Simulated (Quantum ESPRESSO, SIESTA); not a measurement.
## fcc Al: pressure against volume, fitted and tested on a withheld row

System: fcc Al, 1 Al in the cell, space group Fm-3m.

Method: Kohn-Sham DFT, PBEsol, GBRV 1.5 ultrasoft pseudopotentials, plane waves (Quantum ESPRESSO 7.5). Settings shared by all rows: setting pp gbrv-pbesol-1.5, setting xc PBEsol, setting ecut 45, setting ecutrho 270, setting stress on, setting alpha 0.3, setting mix plain, setting width 0.1, setting sym 1, setting ε 1.00e-8, setting k (13, 13, 13), 13×13×13 k-mesh.

Each row is one run; the cell is scaled evenly and the fractional positions agree within 0.0002.

The table, with one value held back (times on 2 MPI ranks of Arm Neoverse N1, shared host):

```tsv
volume (Å³/atom)	pressure (GPa)	time
15.166	6.01	3.4 s
15.496	3.77	3.5 s
15.825	1.77	3.6 s
16.155	-0.01	3.5 s
16.485	-1.60	3.5 s
16.815	-3.01	3.5 s
17.144	-4.27	3.5 s
17.474	-5.39	3.5 s
17.804	?	3.5 s
```

**Question.** Choose a law, fit it, and give the withheld pressure (volume = 17.804 Å³/atom).

**Law.** The bulk modulus is B = −dP/d ln V, and it changes with volume, so the pressure is fitted as a parabola in u = ln(V/16.485). In symbols, P = c0 + c1 u + c2 u², with pressure in GPa.

**Fit.** Least squares on 8 rows gives c0 = -1.6079, c1 = -75.518 and c2 = 187.352.

```tsv
volume (Å³/atom)	u	computed	fit	computed − fit
15.166	-0.083395	6.01	5.993	0.017
15.496	-0.061869	3.77	3.781	-0.011
15.825	-0.04086	1.77	1.791	-0.021
16.155	-0.020221	-0.01	-0.004	-0.006
16.485	0	-1.60	-1.608	0.008
16.815	0.01982	-3.01	-3.031	0.021
17.144	0.039197	-4.27	-4.280	0.010
17.474	0.058263	-5.39	-5.372	-0.018
```

At V = 16.485, where u = 0, the slope gives B = −dP/d ln V = 75.5 GPa. The fit crosses zero pressure at u = -0.0203, V = 16.15 Å³/atom.

**Prediction.** At volume = 17.804 Å³/atom, u = 0.076972, so the law predicts -6.311 GPa. The computed value is -6.38 GPa, 0.069 below the prediction (1.1 % of it). The row lies beyond the fitted rows, so this is an extrapolation. The miss is 4.6 times the rms residual of the fit, 0.015.

[Logs are printed without paths, hosts, clocks, repeated set-up lines and the standing remarks that a program may print on its own settings, such as how far it seeks lower states.]

[Hosts, paths, dates, database ids (printed as entryN), source tags and the programs' standing remarks are cut or masked in the printed files.]
